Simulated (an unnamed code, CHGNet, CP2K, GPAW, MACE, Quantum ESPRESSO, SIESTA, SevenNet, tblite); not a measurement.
# CP2K runs on Ge(100) slab, H on both faces (90 atoms)

Aim: run Ge(100) slab, H on both faces (90 atoms) in CP2K and see how near its forces come to a plane-wave reference.

Main program and level: CP2K 2026.2; the method is named at each step.

## 1. The structure

The cell holds 90 atoms: 54 Ge and 36 H. Its edges and angles: a = 12.002 Å, b = 12.002 Å, c = 20.839 Å, α = 90.0°, β = 90.0°, γ = 90.0°. It derives from Ge (diamond-structure). Diamond-structure Ge (a = 5.658 Å), (100) slab of 6 atomic planes, 3 x 3 surface cells, H on the broken bonds of both faces, 12 Å of vacuum; displaced by a Gaussian of 0.02 Å. Then every atom was moved at random, 0.03 Å r.m.s. a Cartesian component (hydrogen 0.6 of that). Regions: slab, 54 atoms (54 Ge); hydrogen, 36 atoms (36 H). Vacuum lies along c.

The yardstick, on the same geometry:

```
method                                           : Kohn-Sham DFT, PBE, SSSP efficiency 1.3.0 pseudopotentials, plane waves (Quantum ESPRESSO 7.5); sssp-pbe-1.3.0-efficiency, cutoffs 45/360 Ry, Γ point
r.m.s. force component                           : 0.5675 eV/Å
longest force                                    : 3.336 eV/Å
gap (highest filled to lowest empty level) : 1.209 eV
time                                             : 5.9 min on 4 MPI ranks of Arm Neoverse V2, shared host
CPU time                                         : 23 min
```

## 2. GFN1-xTB, OT DIIS

Method: GFN1-xTB tight binding (the program's own implementation), orbital transformation.

Input file input.inp:

```
&GLOBAL
  PROJECT cell
  RUN_TYPE ENERGY_FORCE
  PRINT_LEVEL LOW
&END GLOBAL
&FORCE_EVAL
  METHOD QS
  &DFT
    &QS
      METHOD XTB
      &XTB
        GFN_TYPE 1
        DO_EWALD T
        CHECK_ATOMIC_CHARGES F
      &END XTB
    &END QS
    &SCF
      SCF_GUESS ATOMIC
      EPS_SCF 1.0E-06
      MAX_SCF 30
      &OT
        MINIMIZER DIIS
        PRECONDITIONER FULL_SINGLE_INVERSE
      &END OT
      &OUTER_SCF
        EPS_SCF 1.0E-06
        MAX_SCF 8
      &END OUTER_SCF
      &PRINT
        &RESTART OFF
        &END RESTART
      &END PRINT
    &END SCF
    &PRINT
      &MULLIKEN ON
      &END MULLIKEN
      &MO_CUBES
        NHOMO 1
        NLUMO 4
        WRITE_CUBE F
      &END MO_CUBES
    &END PRINT
  &END DFT
  &SUBSYS
    &CELL
      A 12.00243 0.00000 0.00000
      B 0.00000 12.00243 0.00000
      C 0.00000 0.00000 20.83919
    &END CELL
    &COORD
      Ge 1.99888 2.07114 6.88881
      Ge 0.04873 2.03249 8.29483
      Ge 12.00219 4.01241 9.74045
      Ge 2.09358 0.01476 11.13771
      Ge 2.01545 2.00321 12.48955
      Ge 0.06493 2.03705 13.97038
      Ge 2.03717 5.98393 6.87193
      Ge 11.97770 5.96929 8.32171
      Ge 0.04981 8.01138 9.74982
      Ge 1.96252 4.05358 11.14501
      Ge 2.01821 5.99725 12.52498
      Ge 0.07994 6.00698 13.92350
      Ge 1.99420 9.96826 6.88923
      Ge 0.04573 9.97378 8.25586
      Ge 0.08606 11.96510 9.73565
      Ge 2.04605 7.96649 11.07270
      Ge 2.04377 10.04087 12.51748
      Ge 0.02629 10.00931 13.96017
      Ge 6.00398 2.05794 6.89194
      Ge 3.93152 2.03453 8.32276
      Ge 4.03942 4.01349 9.69939
      Ge 6.02210 0.02581 11.10854
      Ge 6.01586 1.98544 12.52352
      Ge 4.11611 1.96792 13.93454
      Ge 5.98573 6.01430 6.89402
      Ge 4.05406 5.99809 8.28712
      Ge 4.03078 7.99434 9.60541
      Ge 5.95717 3.98133 11.10666
      Ge 6.07407 5.97949 12.51789
      Ge 4.01625 5.97121 13.97351
      Ge 5.99521 10.04351 6.85734
      Ge 4.06414 9.94713 8.30629
      Ge 4.01421 0.00648 9.70564
      Ge 6.01694 7.98354 11.15814
      Ge 6.05955 10.01363 12.53852
      Ge 4.04350 10.05324 13.98747
      Ge 9.95986 1.98976 6.86464
      Ge 7.99086 2.03009 8.25670
      Ge 7.96541 4.01181 9.77983
      Ge 10.01027 11.96438 11.17022
      Ge 10.07928 1.99096 12.51185
      Ge 8.03239 1.99072 14.01873
      Ge 10.00295 6.01706 6.87006
      Ge 7.95245 6.04766 8.29400
      Ge 8.06647 8.02987 9.72982
      Ge 10.04483 4.01253 11.13896
      Ge 10.01747 5.98669 12.56499
      Ge 8.06383 5.98489 13.92120
      Ge 10.02311 9.91821 6.87860
      Ge 7.97910 10.01063 8.27545
      Ge 8.02386 11.98155 9.74503
      Ge 10.00307 7.99062 11.12271
      Ge 10.00871 10.04759 12.54457
      Ge 8.03803 9.97870 13.90578
      H 1.97812 0.76672 6.03607
      H 1.99540 3.26778 6.04941
[... 30 atom lines left out ...]
      H 10.07172 11.28721 5.97355
      H 10.04387 8.78626 6.02315
      H 8.01126 11.26248 14.81604
      H 8.02314 8.75313 14.81958
    &END COORD
  &END SUBSYS
  &PRINT
    &FORCES ON
    &END FORCES
  &END PRINT
&END FORCE_EVAL
```

The run is started by

```bash
$ OMP_NUM_THREADS=1 cp2k.psmp -i input.inp > output.txt
```

Numbers of over 12 decimals in the logs are rounded to 6 here.

The program printed:

```text
CP2K| version string:                                       CP2K version 2026.2
 CP2K| Input file name                                                 input.inp
 GLOBAL| Basis set file name                                           BASIS_SET
 GLOBAL| Potential file name                                           POTENTIAL
 GLOBAL| Run type                                                   ENERGY_FORCE
 GLOBAL| Total number of message passing processes                             1
 GLOBAL| Number of threads for this process                                    1
                  #####   #####        #          ####### ######
                 #     # #     #      #              #    #     #
                 #     # #           #    ##   ##    #    #     #
                 #     #  #####     #      ## ##     #    ######
                 #   # #       #   #        ###      #    #     #
                 #    #  #     #  #        ## ##     #    #     #
                  #### #  #####  #        ##   ##    #    ######
                                   GFN1-xTB
                                 Version 1.1
                            J. Hutter and A. Hehn
 EWALD| Summation is done by:                                               SPME
 EWALD| Alpha parameter [       ANGSTROM^-1]                              0.3500
 EWALD| Real Space Cutoff [          ANGSTROM]                            9.6398
 EWALD| G-space max. Miller index                         45        45        75
 EWALD| Spline interpolation order                                             6
 TOTAL NUMBERS AND MAXIMUM NUMBERS
  Total number of            - Atomic kinds:                                   2
                             - Atoms:                                         90
                             - Shell sets:                                   234
                             - Shells:                                       234
                             - Primitive Cartesian functions:               1548
                             - Cartesian basis functions:                    612
                             - Spherical basis functions:                    558
  Maximum angular momentum of the orbital basis functions:                     2
 SCF PARAMETERS         Density guess:                                    ATOMIC
                        max_scf:                                              30
                        eps_scf:                                        1.00E-06
                        Outer loop SCF in use
                        eps_scf                                         1.00E-06
                        max_scf                                                8
 Extrapolation method: initial_guess
 Number of electrons:                                                        252
 Number of occupied orbitals:                                                126
 Number of molecular orbitals:                                               126
 Number of orbital functions:                                                558
 Number of independent orbital functions:                                    558
 SCF WAVEFUNCTION OPTIMIZATION
  ----------------------------------- OT ---------------------------------------
  Minimizer      : DIIS                : direct inversion
                                         in the iterative subspace
                                         using   7 DIIS vectors
                                         safer DIIS on
  Preconditioner : FULL_SINGLE_INVERSE : inversion of
                                         H + eS - 2*(Sc)(c^T*H*c+const)(Sc)^T
  Precond_solver : DEFAULT
  stepsize       :    0.08000000                  energy_gap     :    0.08000000
  eps_taylor     :   0.10000E-15                  max_taylor     :             4
  ----------------------------------- OT ---------------------------------------
  Step     Update method      Convergence         Total energy    Change
     1 OT DIIS     0.80E-01     0.03237083      -108.3341411238 -1.08E+02
     2 OT DIIS     0.80E-01     0.06770535      -107.7922906868  5.42E-01
     3 OT DIIS     0.80E-01     0.02935381      -109.9365727344 -2.14E+00
[...]
Leaving inner SCF loop after reaching    30 steps.
  Core Hamiltonian energy:                                   -111.240956
  Repulsive potential energy:                                   0.563524
  Electronic energy:                                            0.528293
  DFTB3 3rd order energy:                                      -1.92793e-07
  Dispersion energy:                                           -0.302241
  Correction for halogen bonding:                               0.000000
  Total energy:                                              -110.451381
  outer SCF iter =    1 RMS gradient =   0.59E-05 energy =       -110.4513809584
  ----------------------------------- OT ---------------------------------------
  Minimizer      : DIIS                : direct inversion
                                         in the iterative subspace
                                         using   7 DIIS vectors
                                         safer DIIS on
  Preconditioner : FULL_SINGLE_INVERSE : inversion of
                                         H + eS - 2*(Sc)(c^T*H*c+const)(Sc)^T
  Precond_solver : DEFAULT
  stepsize       :    0.08000000                  energy_gap     :    0.08000000
  eps_taylor     :   0.10000E-15                  max_taylor     :             4
  ----------------------------------- OT ---------------------------------------
  Step     Update method      Convergence         Total energy    Change
[...]
5 OT DIIS     0.80E-01     0.00000371      -110.4513810412 -1.16E-08
     6 OT DIIS     0.80E-01     0.00000061      -110.4513810498 -8.66E-09
  *** SCF run converged in     6 steps ***
  Core Hamiltonian energy:                                   -111.240966
  Repulsive potential energy:                                   0.563524
  Electronic energy:                                            0.528302
  DFTB3 3rd order energy:                                      -3.4638e-07
  Dispersion energy:                                           -0.302241
  Correction for halogen bonding:                               0.000000
  Total energy:                                              -110.451381
  outer SCF iter =    2 RMS gradient =   0.61E-06 energy =       -110.4513810498
  outer SCF loop converged in   2 iterations or   36 steps
 MULLIKEN POPULATION ANALYSIS
  # Atom   Element   Kind        Atomic population                    Net charge
       1     Ge         1                 3.951757                      0.048243
       2     Ge         1                 4.042706                     -0.042706
       3     Ge         1                 4.035642                     -0.035642
[...]
89     H          2                 0.994031                      0.005969
      90     H          2                 0.983181                      0.016819
 # Total charge                         252.000000                     -0.000000
  Eigenvalues of the occupied subspace spin            1
      -0.75629247     -0.74796081     -0.74636220     -0.74551537
      -0.74324214     -0.74274445     -0.73974485     -0.73836965
      -0.73428147     -0.73372425     -0.72958125     -0.72939252
[...]
-0.48839783     -0.48388985     -0.47583141     -0.47462226
      -0.47223809     -0.46898448     -0.46202941     -0.46104387
      -0.45672352     -0.45006510
 Fermi Energy [eV] :  -12.246894
 ENERGY| Total FORCE_EVAL ( QS ) energy [hartree]           -110.451381
 FORCES| Atomic forces [hartree/bohr]
 FORCES|   Atom     x               y               z               |f|
 FORCES|      1 -1.75316580E-03 -2.45009964E-02  6.30099616E-03   2.53589228E-02
 FORCES|      2 -1.36978957E-02 -7.02022383E-03 -2.06377278E-03   1.55298115E-02
 FORCES|      3 -5.23977088E-04 -2.79914692E-03 -5.03574553E-03   5.78519736E-03
[...]
FORCES|     89 -1.97932688E-04 -3.04128485E-02 -9.45341532E-03   3.18488240E-02
 FORCES|     90  3.86054723E-04  2.24807087E-02 -5.22068072E-03   2.30821751E-02
 FORCES| Sum     2.74959092E-15  2.13717932E-15  9.07780795E-15
 FORCES| Total atomic force                                       9.72287935E-15
```

Hardware: 1 thread of Arm Neoverse V2, shared host.

Banners, paths, timers and routine set-up lines are dropped from the logs unmarked, and long logs keep their key lines alone; longer cuts are marked.

Compared with the plane-wave run:

```
r.m.s. force component                  : 0.6206 eV/Å
r.m.s. difference of force components   : 407 meV/Å
longest difference of force vectors     : 1268 meV/Å
force difference over r.m.s. force      : 71.72 %
slope of forces against the reference's : 0.8409
correlation of force components         : 0.7689
```

Length of the force difference by element (eV/Å):

| element | atoms | mean | most |
| --- | --- | --- | --- |
| Ge | 54 | 0.23 | 0.56 |
| H | 36 | 1.1 | 1.3 |

The surroundings of Ge49, which bears the longest force, nearest first, numbered as they follow in the input and with coordinates relative to it.

| atom | x | y | z | distance (Å) | bonds | Mulliken charge (e) | Fx | Fy | Fz (eV/Å) |
| --- | --- | --- | --- | --- | --- | --- | --- | --- | --- |
| Ge49 | 0.00 | 0.00 | 0.00 | 0.00 | 4 | 0.05 | -0.06 | 2.63 | 0.89 |
| H88 | 0.02 | -1.13 | -0.86 | 1.42 | 1 | 0.02 | 0.01 | -0.49 | -0.93 |
| H87 | 0.05 | 1.37 | -0.91 | 1.64 | 1 | 0.00 | -0.01 | -2.06 | 0.66 |
| Ge14 | 2.03 | 0.06 | 1.38 | 2.45 | 4 | -0.03 | -0.45 | 0.05 | 0.23 |
| Ge50 | -2.04 | 0.09 | 1.40 | 2.48 | 4 | -0.04 | 0.36 | -0.02 | -0.19 |
| H83 | -0.03 | -2.68 | -0.88 | 2.82 | 1 | 0.01 | 0.04 | -0.82 | -0.02 |
| H79 | -0.04 | 2.81 | -0.88 | 2.94 | 1 | 0.02 | -0.05 | 1.25 | 0.25 |
| Ge43 | -0.02 | -3.90 | -0.01 | 3.90 | 4 | 0.05 | -0.25 | -0.66 | 0.37 |
| Ge45 | -1.96 | -1.89 | 2.85 | 3.94 | 4 | -0.04 | -0.74 | -0.03 | -0.21 |

Forces lie 72 % from the reference's.

The difference per atom is largest on H (1.1 eV/Å on average, against 0.23 on Ge).

## 3. PBE, TZVP-UZH, 450/50 Ry, OT DIIS

Method: Kohn-Sham DFT, PBE, GTH-PBE pseudopotentials, Gaussian and plane waves, TZVP-MOLOPT (UZH set), orbital transformation.

input.inp: that of step 2 with these lines changed.

```diff
@@ -8,9 +8,10 @@
   &DFT
+    BASIS_SET_FILE_NAME BASIS_MOLOPT_UZH
+    POTENTIAL_FILE_NAME POTENTIAL_UZH
+    &MGRID
+      CUTOFF 450
+      REL_CUTOFF 50
+    &END MGRID
     &QS
-      METHOD XTB
-      &XTB
-        GFN_TYPE 1
-        DO_EWALD T
-        CHECK_ATOMIC_CHARGES F
-      &END XTB
+      EPS_DEFAULT 1.0E-12
     &END QS
@@ -22,3 +23,4 @@
         MINIMIZER DIIS
-        PRECONDITIONER FULL_SINGLE_INVERSE
+        PRECONDITIONER FULL_ALL
+        ENERGY_GAP 0.001
       &END OT
@@ -33,2 +35,6 @@
     &END SCF
+    &XC
+      &XC_FUNCTIONAL PBE
+      &END XC_FUNCTIONAL
+    &END XC
     &PRINT
@@ -36,2 +42,5 @@
       &END MULLIKEN
+      &HIRSHFELD ON
+        SHAPE_FUNCTION DENSITY
+      &END HIRSHFELD
       &MO_CUBES
@@ -52,2 +61,10 @@
     &END COORD
+    &KIND Ge
+      BASIS_SET TZVP-MOLOPT-PBE-GTH-q4
+      POTENTIAL GTH-PBE-q4
+    &END KIND
+    &KIND H
+      BASIS_SET TZVP-MOLOPT-PBE-GTH-q1
+      POTENTIAL GTH-PBE-q1
+    &END KIND
   &END SUBSYS
```

The run is started by

```bash
$ OMP_NUM_THREADS=1 mpirun -np 4 cp2k.psmp -i input.inp > output.txt
```

The program printed:

```text
CP2K| version string:                                       CP2K version 2026.2
 CP2K| Input file name                                                 input.inp
 GLOBAL| Basis set file name                                    BASIS_MOLOPT_UZH
 GLOBAL| Potential file name                                       POTENTIAL_UZH
[... lines left out ...]
  Step     Update method    Convergence         Total energy    Change
[... lines left out ...]
  Total energy:                                              -232.354507
[... lines left out ...]
  Step     Update method    Convergence         Total energy    Change
[... lines left out ...]
  *** SCF run converged in    15 steps ***
[... lines left out ...]
  Total energy:                                              -232.454168
[... lines left out ...]
  outer SCF loop converged in   2 iterations or   45 steps
[... lines left out ...]
 Fermi Energy [eV] :   -0.831708
[... lines left out ...]
 WARNING : did not converge in ot_eigensolver
 number of iterations          299  exceeded maximum
 current gradient / target gradient   1.5370358393056665E-004  /    1.0000000000000001E-005
       0.01497605      0.02268745      0.02650206      0.02767701
 HOMO - LUMO gap [eV] :    1.239227
 ENERGY| Total FORCE_EVAL ( QS ) energy [hartree]           -232.454168
 FORCES| Atomic forces [hartree/bohr]
 FORCES|   Atom     x               y               z               |f|
 FORCES|      1 -2.31001757E-03 -2.87385005E-02  9.70000747E-03   3.04192001E-02
 FORCES|      2 -1.68024165E-02 -9.17307961E-03  3.19865997E-03   1.94087098E-02
 FORCES|      3 -8.45213310E-04 -3.01153600E-03 -7.25709781E-03   7.90248083E-03
[...]
FORCES|     89 -1.42630820E-04 -1.35343593E-02 -4.12064463E-03   1.41484606E-02
 FORCES|     90  3.44515861E-04  3.26060681E-03  1.75280017E-03   3.71786987E-03
 FORCES| Sum     7.05996993E-07 -1.54741289E-06  6.07129263E-07
 FORCES| Total atomic force                                       1.80596909E-06
```

Hardware: 4 MPI ranks.

The solver for the empty levels stopped short of its threshold, so the gap is rough.

Numbers from this run, and their distance from the reference:

* r.m.s. force component: 0.5565 eV/Å
* r.m.s. difference of force components: 23.34 meV/Å
* longest difference of force vectors: 117.6 meV/Å
* force difference over r.m.s. force: 4.113 %
* slope of forces against the reference's: 0.9801
* correlation of force components: 0.9993
* gap (highest filled to lowest empty level): 1.239 eV
* gap difference: 0.0301 eV

Against the first run (72 %), the force difference from the reference is 4.1 %.

(Continued in part 2 of 3.)

[Also dropped from logs without a mark: logging warnings of Python, and SIESTA's first energy breakdown and zero terms.]

[Logs are printed without paths, hosts, clocks, repeated set-up lines and the standing remarks that a program may print on its own settings, such as how far it seeks lower states.]

[Hosts, paths, dates, database ids (printed as entryN), source tags and the programs' standing remarks are cut or masked in the printed files.]
